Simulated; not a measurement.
# MoTe2 on MoS2: bands of a van der Waals stack

Wanted: the spectral function of MoTe2 on MoS2 in each sheet's zone. Spin–orbit coupling is left out of the bands unless a step names it.

Program: an electronic-structure code. Level of theory: DFT, r2SCAN, plane-wave PAW, default files, scalar-relativistic, in the first sound run; inputs show where later runs differ. Results are calculated unless marked as measured.

## 1. Set-up

The cell holds 21 atoms: 6 Te, 7 Mo and 8 S. Its edges and angles: a = 6.243 Å, b = 6.243 Å, c = 23.811 Å, α = 90.0°, β = 90.0°, γ = 120.0°. It derives from Te2Mo and MoS2. How the cell was made: stack; lower: MoS2; upper: MoTe2; cells lower: 4; cells upper: 3; strain percent: 1.24. Regions: upper, 9 atoms (6 Te and 3 Mo); lower, 12 atoms (8 S and 4 Mo). Vacuum lies along c.

## 2. Relaxing the atoms

The cut or typed positions aren't at rest, and spectra shift with geometry, so the relaxation comes first. A dipole correction cancels the field between unlike faces. A dispersion term is on, which sets the spacing of the sheets.

Contents of input.yaml:

```yaml
crystal:
  lattice:
    - [6.2432520603, 0.0, 0.0]
    - [-3.1216260302, 5.4068148865, 0.0]
    - [0.0, 0.0, 23.8111240139]
  atoms:
    - { symbol: Te, position: [0.333333333, 0.333333334, 0.706019758] }
    - { symbol: Te, position: [0.666666667, 0.0, 0.706019758] }
    - { symbol: Te, position: [0.0, 0.666666667, 0.706019758] }
    - { symbol: Mo, position: [0.0, 0.0, 0.630845356] }
    - { symbol: Mo, position: [0.333333333, 0.666666667, 0.630845356] }
    - { symbol: Mo, position: [0.666666667, 0.333333333, 0.630845356] }
    - { symbol: Te, position: [0.333333333, 0.333333334, 0.555670954] }
    - { symbol: Te, position: [0.666666667, 0.0, 0.555670954] }
    - { symbol: Te, position: [0.0, 0.666666667, 0.555670954] }
    - { symbol: S, position: [0.0, 0.0, 0.423379846] }
    - { symbol: S, position: [0.0, 0.5, 0.423379846] }
    - { symbol: S, position: [0.5, 0.0, 0.423379846] }
    - { symbol: S, position: [0.5, 0.5, 0.423379846] }
    - { symbol: Mo, position: [0.333333334, 0.166666666, 0.358550902] }
    - { symbol: Mo, position: [0.333333334, 0.666666666, 0.358550902] }
    - { symbol: Mo, position: [0.833333334, 0.166666666, 0.358550902] }
    - { symbol: Mo, position: [0.833333334, 0.666666666, 0.358550902] }
    - { symbol: S, position: [0.0, 0.0, 0.293980242] }
    - { symbol: S, position: [0.0, 0.5, 0.293980242] }
    - { symbol: S, position: [0.5, 0.0, 0.293980242] }
    - { symbol: S, position: [0.5, 0.5, 0.293980242] }
kpoints:
  mp_grid: { grid: [6, 6, 1] }
scf:
  occupations: { method: fermi_dirac, width: 0.02 }
  n_extra_bands: 16
hamiltonian:
  xc: r2scan
  pseudopotentials: { kind: paw }
  dispersion: d3bj
output:
  forces: true
  write_potential: true
  volumetric_format: []
efield:
  axis: 3
  dipole_correction: true
relax:
  f_tol: 0.03
  max_steps: 45
```

The run is started by

```sh
dft run input.yaml --threads 4 --pin off --max-ram 14336MiB --backend cpu --events-out ev --progress --plain --runs-dir out
```

Numbers of over 12 decimals in the logs are rounded to 6 here.

The log of the run:

```text
Warning: the engine holds no damping parameters fitted to this dispersion correction and functional, so the run takes those fitted to r2scan beside the three-body term, which d3bj leaves out (hamiltonian.dispersion, under Limitations)
scf.n_extra_bands = 16 over 121 filled bands (N_el = 242.0): the run solves 137 bands
Engine: dft, aarch64-unknown-linux-gnu
Pseudopotentials: kind: paw
Pseudopotential: Te, paw, valence charge 16, recommended cutoff 500 eV (meta_gga), Te.paw
Pseudopotential: Mo, paw, valence charge 14, recommended cutoff 500 eV (meta_gga), Mo.paw
Pseudopotential: S, paw, valence charge 6, recommended cutoff 500 eV (meta_gga), S.paw
Functional definition: r2SCAN
  parameter k0 = 0.174
  parameter k1 = 0.065
  parameter a1 = 4.9479
  exchange = r2scan_x(k0 = k0, k1 = k1, a1 = a1)
  correlation = r2scan_c
Crystal: 21 atoms, lattice volume = 803.771 Å³
Basis set: ecut = 500 eV, 20367 PW (Γ), exchange–correlation on 192×192×720 points (64 copies of the dense FFT grid, shifted against one another)
Bands: 137, of which v1, the nominal top of the filled ones, is band 121 counted from 1 (120 counted from 0)
Symmetry: 3 space group operations
Space group: P3 (ITA 143), of the structure as read, at distance tolerance 9.3e-5 Å
k-points: 8 of 36 (time reversal used)
Non-local potential: Te, projectors of the file, l = 0: 2, l = 1: 2, l = 2: 2, l = 3: 2
Non-local potential: Mo, projectors of the file, l = 0: 3, l = 1: 2, l = 2: 2, l = 3: 1
Non-local potential: S, projectors of the file, l = 0: 2, l = 1: 2, l = 2: 2
PAW form: soft (Blöchl's): semilocal exchange-correlation on the pseudo side does not see the compensation charge
PAW frozen core: Te, regenerated for the run's functional (the file was generated under x = pbe(κ = 0.804, μ = 0.219515), c = pbe(β = 0.066725))
PAW frozen core: Mo, regenerated for the run's functional (the file was generated under x = pbe(κ = 0.804, μ = 0.219515), c = pbe(β = 0.066725))
PAW frozen core: S, regenerated for the run's functional (the file was generated under x = pbe(κ = 0.804, μ = 0.219515), c = pbe(β = 0.066725))
PAW one-centre angular grid: Te, 590 points (default); XC on 160 Gauss nodes
PAW one-centre angular grid: Mo, 590 points (default); XC on 160 Gauss nodes
PAW one-centre angular grid: S, 302 points (default); XC on 160 Gauss nodes
Initial density: superposition of atomic densities (neutral atoms: chi_scale 0, normalization atom), corrected by the library's trained network
Initial wavefunctions: pseudopotential atomic-orbital guess
Functional: x = r2scan, c = r2scan; τ floored in thin density (d = 2e-4 eV/Å³)
SCF iter   1: F=—  HF=-84005.789439 eV  |F-HF|=—  |Δ(HF+E_count)|=         —  Δρ=6.67e-3  dr2=7.75e-1  dr2_τ=2.75e-1  ethr=1.77e-3  p=0.159 e·Å  D=3.57e-2 V/Å  ΔV_dip=-0.85 eV  dr2_dipole=1.14e-1  V_vac-E_F(+/−)=4.17/5.03 eV  ⟨swp⟩=7.9  Hψ=4766  notcnv=0  defer=3
efield: sawtooth ramp at fractional position 0.9500 (placed from the atoms, in the widest stretch of the axis that holds none; the zero of the levels goes with the place), width 0.1000; the density the first Hamiltonian is built on has a dipole p = 0.159 e·Å; the dipole correction subtracts the counter field D = 3.57e-2 V/Å, which shifts the + side's vacuum level by -0.85 eV against the − side's; the planar-averaged density in the ramp window peaks in size at 6.2e-5 e/Å³
preconditioner: auto → Resta (q_TF=auto, 2.234 Å⁻¹)  ε∞=4.9  [insulator: Δε(μ)=0.786 eV  Ē_g=7.420 eV  σ=0.020 eV  W_gap=1.00  n_scr=148 (ndim 8)  ℏωp=14.7 eV  f_vac=0.449  D(μ)=0.00/eV (n_scr^D=0)  ε∞_Penn≈4.9  vacuum switching on, ρ_ref=4.0e-3 e/Å³]
SCF iter   2: F=—  HF=-84006.015503 eV  |F-HF|=—  |Δ(HF+E_count)|=   2.26e-1  Δρ=3.97e-3  dr2=2.11e-1  dr2_τ=2.82e-2  ethr=3.20e-4  p=0.052 e·Å  D=1.17e-2 V/Å  ΔV_dip=-0.28 eV  dr2_dipole=1.07e-3  V_vac-E_F(+/−)=4.67/4.95 eV  ⟨swp⟩=3.1  Hψ=1785  notcnv=0  defer=74
SCF iter   3: F=—  HF=-84006.012216 eV  |F-HF|=—  |Δ(HF+E_count)|=   3.29e-3  Δρ=2.40e-3  dr2=3.74e-2  dr2_τ=2.65e-3  ethr=8.73e-5  p=0.060 e·Å  D=1.35e-2 V/Å  ΔV_dip=-0.32 eV  dr2_dipole=1.92e-3  V_vac-E_F(+/−)=4.50/4.82 eV  ⟨swp⟩=3.0  Hψ=1484  notcnv=0  defer=74
SCF iter   4: F=—  HF=-84006.027671 eV  |F-HF|=—  |Δ(HF+E_count)|=   1.55e-2  Δρ=1.43e-3  dr2=4.58e-2  dr2_τ=3.12e-3  ethr=1.55e-5  p=0.047 e·Å  D=1.05e-2 V/Å  ΔV_dip=-0.25 eV  dr2_dipole=2.89e-3  V_vac-E_F(+/−)=4.53/4.78 eV  ⟨swp⟩=3.1  Hψ=1845  notcnv=0  defer=74
SCF iter   5: F=—  HF=-84006.026533 eV  |F-HF|=—  |Δ(HF+E_count)|=   1.14e-3  Δρ=6.25e-4  dr2=8.17e-3  dr2_τ=7.96e-4  ethr=1.55e-5  p=0.030 e·Å  D=6.69e-3 V/Å  ΔV_dip=-0.16 eV  dr2_dipole=5.88e-6  V_vac-E_F(+/−)=4.55/4.71 eV  ⟨swp⟩=3.8  Hψ=1396  notcnv=0  defer=74
SCF iter   6: F=—  HF=-84006.025786 eV  |F-HF|=—  |Δ(HF+E_count)|=   7.47e-4  Δρ=2.22e-4  dr2=4.95e-4  dr2_τ=4.16e-5  ethr=3.37e-6  p=0.027 e·Å  D=6.15e-3 V/Å  ΔV_dip=-0.15 eV  dr2_dipole=1.27e-5  V_vac-E_F(+/−)=4.55/4.70 eV  ⟨swp⟩=2.2  Hψ=1479  notcnv=0  defer=62
SCF iter   7: F=—  HF=-84006.026076 eV  |F-HF|=—  |Δ(HF+E_count)|=   2.89e-4  Δρ=1.07e-4  dr2=1.40e-4  dr2_τ=9.29e-6  ethr=2.05e-7  p=0.028 e·Å  D=6.27e-3 V/Å  ΔV_dip=-0.15 eV  dr2_dipole=7.84e-6  V_vac-E_F(+/−)=4.54/4.69 eV  ⟨swp⟩=2.4  Hψ=1551  notcnv=0  defer=62
SCF iter   8: F=—  HF=-84006.026158 eV  |F-HF|=—  |Δ(HF+E_count)|=   8.27e-5  Δρ=4.66e-5  dr2=3.09e-5  dr2_τ=1.45e-6  ethr=5.77e-8  p=0.027 e·Å  D=6.03e-3 V/Å  ΔV_dip=-0.14 eV  dr2_dipole=6.64e-7  V_vac-E_F(+/−)=4.55/4.69 eV  ⟨swp⟩=2.0  Hψ=1471  notcnv=0  defer=62
SCF iter   9: F=—  HF=-84006.026184 eV  |F-HF|=—  |Δ(HF+E_count)|=   2.57e-5  Δρ=3.48e-5  dr2=2.66e-5  dr2_τ=1.90e-6  ethr=9.30e-9  p=0.026 e·Å  D=5.87e-3 V/Å  ΔV_dip=-0.14 eV  dr2_dipole=8.23e-9  V_vac-E_F(+/−)=4.55/4.69 eV  ⟨swp⟩=13.0  Hψ=11028  notcnv=0
SCF iter  10: F=-84006.026177 eV  HF=-84006.026184 eV  |F-HF|=7.35e-6  |Δ(HF+E_count)|=   2.68e-7  Δρ=2.41e-5  dr2=1.19e-5  dr2_τ=9.69e-7  ethr=9.30e-9  p=0.026 e·Å  D=5.88e-3 V/Å  ΔV_dip=-0.14 eV  dr2_dipole=9.88e-8  V_vac-E_F(+/−)=4.55/4.69 eV  ⟨swp⟩=10.1  Hψ=9184  notcnv=0
SCF 1 converged in 10 iterations: F = -84006.026177 eV  dr2 = 1.19e-5
  greatest PAW one-centre occupation: 0.997 electrons in one spin orbital (limit 2), on the Te atom at site 7 (counted from 0), in its partial waves of l = 2
relax step   1: F+E_penalty+E_count = -84006.02617656 eV  Δ(F+E_penalty+E_count) = +0.000e0 eV  max|allowed force component| = 7.034e-1 eV/Å  Δτ_max = 0.0000 Å  (10 SCF iters, dr2 threshold 2.25e-5 eV, accepted)
Initial density: handed on by an earlier stage of this run
[...]
SCF 5 converged in 12 iterations: F = -84006.298215 eV  dr2 = 8.74e-8
relax step   5: F+E_penalty+E_count = -84006.29821490 eV  Δ(F+E_penalty+E_count) = -1.027e-2 eV  max|allowed force component| = 2.261e-2 eV/Å  Δτ_max = 0.0550 Å  (12 SCF iters, accepted)
NSCF: frozen V_eff on 8 k-points
the band table was solved once a step of the walk had ended and its energy, with any forces and stress, was formed, with the checks that follow a solve (5122 applications of the Hamiltonian). They found nothing against the state; the energy, forces and stress were not computed again (output.eigenvalues in the input reference)
iter 1 solved again at ethr=3.62e-11 eV; its pass at ethr=3.10e-3 eV (dr2=8.76e-8 eV) is discarded
SCF iter   1: F=—  HF=-84006.298215 eV  |F-HF|=—  |Δ(HF+E_count)|=         —  Δρ=2.12e-6  dr2=8.74e-8  dr2_τ=3.68e-9  ethr=3.62e-11  p=0.020 e·Å  D=4.50e-3 V/Å  ΔV_dip=-0.11 eV  dr2_dipole=5.24e-10  V_vac-E_F(+/−)=4.61/4.72 eV  ⟨swp⟩=1.0  Hψ=3176  notcnv=0
efield: sawtooth ramp at fractional position 0.9500 (kept from the solve that this one continues, or follows in the run), width 0.1000; the density the first Hamiltonian is built on has a dipole p = 0.020 e·Å; the dipole correction subtracts the counter field D = 4.50e-3 V/Å, which shifts the + side's vacuum level by -0.11 eV against the − side's; the planar-averaged density in the ramp window peaks in size at 5.8e-6 e/Å³
preconditioner: auto → Resta (q_TF=auto, 2.234 Å⁻¹)  ε∞=5.0  [insulator: Δε(μ)=1.015 eV  Ē_g=7.315 eV  σ=0.020 eV  W_gap=1.00  n_scr=148 (ndim 8)  ℏωp=14.7 eV  f_vac=0.433  D(μ)=0.00/eV (n_scr^D=0)  ε∞_Penn≈5.0  vacuum switching on, ρ_ref=3.9e-3 e/Å³]
SCF iter   2: F=—  HF=-84006.298215 eV  |F-HF|=—  |Δ(HF+E_count)|=   3.40e-8  Δρ=2.60e-6  dr2=1.61e-7  dr2_τ=1.27e-8  ethr=3.61e-11  p=0.020 e·Å  D=4.50e-3 V/Å  ΔV_dip=-0.11 eV  dr2_dipole=4.41e-10  V_vac-E_F(+/−)=4.61/4.72 eV  ⟨swp⟩=11.9  Hψ=7769  notcnv=0
SCF iter   3: F=-84006.298215 eV  HF=-84006.298215 eV  |F-HF|=2.12e-8  |Δ(HF+E_count)|=   3.39e-9  Δρ=1.19e-6  dr2=3.30e-8  dr2_τ=1.76e-9  ethr=3.61e-11  p=0.020 e·Å  D=4.50e-3 V/Å  ΔV_dip=-0.11 eV  dr2_dipole=5.87e-11  V_vac-E_F(+/−)=4.61/4.72 eV  ⟨swp⟩=9.1  Hψ=7238  notcnv=0
SCF 6 converged in 3 iterations: F = -84006.298215 eV  dr2 = 3.30e-8
NSCF: frozen V_eff on 8 k-points
the band table was solved once a step of the walk had ended and its energy, with any forces and stress, was formed, with the checks that follow a solve (4244 applications of the Hamiltonian). They found nothing against the state; the energy, forces and stress were not computed again (output.eigenvalues in the input reference)
WARN: The output density's exchange-correlation potential varies sharply where the density is thin. Do not read a vacuum level from v_tot or v_xc, or from such a field of the output density. On a cell that repeats whose density bears no net charge and no dipole along the vacuum's axis use v_es (v_loc + v_h of the components); under efield.dipole_correction with no amplitude use v_es + v_field, which holds any externa [...]
SCF converged after 3 iterations
Free energy (F): -84006.298215 eV
Harris-Foulkes:  -84006.298215 eV  (|F-HF|=2.12e-8)
Internal energy: -84006.298215 eV  (E = F + TS)
E sigma→0 (E₀):  -84006.298215 eV
Fermi energy:    4.491106 eV
Dipole field:    D = 0.004504 V/Å  (p = 0.020006 e·Å, saw-weighted, corrected)
Work function:   Φ+ = 4.6115 eV   Φ− = 4.7188 eV
Levels:          The Fermi level and band energies are counted from a zero that moves with the ramp; work functions are not
--- Per-component energies (eV) ---
  E_band       = -4385.672026
  E_kinetic    = 5030.335938
  E_local      = -155710.692586  (includes V_loc(G=0)·N_el)
  E_nonlocal   = -636.182017
  E_hartree    = 76682.480607
  E_xc         = -2678.599047
  E_vxc        = -3225.366200  (∫ρ·V_xc dr)
  E_paw        = -55517.279636  (= ΣΔE_a)
  E_vpaw       = -3403.825879  (= ΣTr[D̂ρ^β])
  E_aug_tail   = -0.000194  (compensation charges beyond the density's cutoff)
  E_vtau       = 195.565275  (kinetic-family band-sum trace: ∫τ·v_τ [+ j·A + Jᵃ·Aᵃ] dr)
  E_efield     = 0.000045  (sawtooth field / dipole correction)
  E_vefield    = -0.419077  (∫n·V_field dr)
  E_ewald      = 48828.037894
  E_disp       = -3.681793  (pairwise vdW)
  E_core_change = -0.717427  (= ΣΔE_core)
  E_smearing   = -0.000000  (= −TS)
  E_closure    = 0.000000  (closes the sum)
  Σ components = -84006.298215   (vs F -84006.298215, Δ=0.00e0)
--- Forces (eV/Å), atoms counted from 1 ---
  atom   1  Te    -0.00069389    -0.00109679     0.00083620
  atom   2  Te     0.00129679    -0.00005253     0.00083620
  atom   3  Te    -0.00060291     0.00114932     0.00083620
  atom   4  Mo     0.00000000     0.00000000     0.00359912
  atom   5  Mo     0.00000000     0.00000000    -0.01159600
  atom   6  Mo     0.00000000     0.00000000    -0.01210862
  atom   7  Te    -0.00036652    -0.00056195     0.02105610
  atom   8  Te     0.00066992    -0.00003644     0.02105610
  atom   9  Te    -0.00030340     0.00059839     0.02105610
  atom  10  S     -0.00000000     0.00000000    -0.01240898
  atom  11  S      0.00276375    -0.00590825    -0.01272584
  atom  12  S     -0.00649857     0.00056065    -0.01272584
  atom  13  S      0.00373482     0.00534760    -0.01272584
  atom  14  Mo    -0.00170068     0.00485300     0.01527065
  atom  15  Mo     0.00000000    -0.00000000     0.02260005
  atom  16  Mo    -0.00335248    -0.00389933     0.01527065
  atom  17  Mo     0.00505316    -0.00095367     0.01527065
  atom  18  S     -0.00000000    -0.00000000    -0.02104378
  atom  19  S     -0.00035591     0.00064588    -0.01414180
  atom  20  S      0.00073730    -0.00001471    -0.01414180
  atom  21  S     -0.00038140    -0.00063117    -0.01414180
  max |Σ_I F_I| component: 7.23e-5 eV/Å
--- Band table (eV; the first three rows and the last of 8) ---
  k-point 0: bands = [... 117 lower, 3.1136, 3.8914, 3.9816, 3.9816, 4.9962, 5.0063, 5.7152, 5.7152, ... 12 higher]
  k-point 1: bands = [... 117 lower, 3.3077, 3.7759, 3.8254, 3.8355, 5.2000, 5.2551, 5.6555, 5.6782, ... 12 higher]
  k-point 2: bands = [... 117 lower, 3.3768, 3.5100, 3.5668, 3.6758, 5.3810, 5.4056, 5.5391, 5.5688, ... 12 higher]
  k-point 7: bands = [... 117 lower, 3.0765, 3.0959, 3.1014, 3.1288, 5.1052, 5.1259, 5.1304, 5.1304, ... 12 higher]
--- Relaxed structure (5 steps of the walk, 4 accepted, 0 SCFs on fresh bases) ---
  F+E_penalty+E_count = -84006.29821490 eV   max|allowed force component| = 2.261e-2 eV/Å
  atoms:
    - { symbol: Te, position: [0.334021, 0.334045, 0.714442] }
    - { symbol: Te, position: [0.665955, -2.499122335135429e-5, 0.714442] }
    - { symbol: Te, position: [2.4991223351311653e-5, 0.665979, 0.714442] }
    - { symbol: Mo, position: [-1.773979903285296e-18, 5.3496242569076925e-17, 0.640440] }
    - { symbol: Mo, position: [0.333333, 0.666667, 0.639881] }
    - { symbol: Mo, position: [0.666667, 0.333333, 0.639911] }
    - { symbol: Te, position: [0.331483, 0.331363, 0.565716] }
    - { symbol: Te, position: [0.668637, 0.000120751, 0.565716] }
    - { symbol: Te, position: [-0.000120751, 0.668517, 0.565716] }
    - { symbol: S, position: [-1.773979903285296e-18, 5.3496242569076925e-17, 0.418011] }
    - { symbol: S, position: [-5.2188930727753435e-5, 0.498620, 0.417574] }
    - { symbol: S, position: [0.498672, 5.218893072773649e-5, 0.417574] }
    - { symbol: S, position: [0.501380, 0.501328, 0.417574] }
    - { symbol: Mo, position: [0.333226, 0.167232, 0.351721] }
    - { symbol: Mo, position: [0.333333, 0.666667, 0.351635] }
    - { symbol: Mo, position: [0.832768, 0.165994, 0.351721] }
    - { symbol: Mo, position: [0.834006, 0.666774, 0.351721] }
    - { symbol: S, position: [-1.773979903285296e-18, 5.3496242569076925e-17, 0.285818] }
    - { symbol: S, position: [-0.000104069, 0.499403, 0.285732] }
    - { symbol: S, position: [0.499507, 0.000104069, 0.285732] }
    - { symbol: S, position: [0.500597, 0.500493, 0.285732] }
```

The job ended after 5.4 min (4 threads of Arm Neoverse V2, shared host; peak memory 4.4 GiB; 20 min of CPU time).

Relaxation path:

```
step  energy less that of the first step (eV)  largest force component (eV/Å)
   1                                   0.0000                          0.7034
   2                                   0.0244                          1.1326
   3                                  -0.2019                          0.1360
   4                                  -0.2618                          0.0550
   5                                  -0.2720                          0.0226
```

Relaxation step 2 was tried and not accepted.

Forces are held to the 3 operations that the run works with; a distortion that breaks them can't arise in this run.

The atoms that moved most (Å):

```
atom      dx      dy     dz  length
 Te7  -0.005  -0.011  0.239   0.239
 Te8   0.012   0.001  0.239   0.239
 Te9  -0.007   0.010  0.239   0.239
 Mo4   0.000   0.000  0.228   0.228
 Mo6   0.000   0.000  0.216   0.216
 Mo5   0.000   0.000  0.215   0.215
 Te3   0.002  -0.004  0.201   0.201
 Te2  -0.004   0.000  0.201   0.201
```

Numbers from this step:

| Property | Result |
| --- | --- |
| free energy | -84006.2982 eV |
| Fermi energy | 4.491 eV |
| symmetry operations | 3 |
| gap on the k-mesh | 1.015 eV |
| ionisation potential, upper face | 5.121 eV |
| upper vacuum level less the lowest empty level (Kohn–Sham affinity) | 4.107 eV |
| ionisation potential, lower face | 5.228 eV |

The relaxation ends 13 meV an atom lower, with a largest force component of 0.023 eV/Å.

(Part 1 of 5 ends here.)

[Logs are printed without paths, hosts, clocks, repeated set-up lines and the standing remarks that a program may print on its own settings, such as how far it seeks lower states.]

[Hosts, paths, dates, database ids (printed as entryN), source tags and the programs' standing remarks are cut or masked in the printed files.]

[Maps of the electrostatic potential energy from the program leave out the sawtooth potential of an applied field or a dipole correction, so their vacuum need not be flat; work functions include it.]
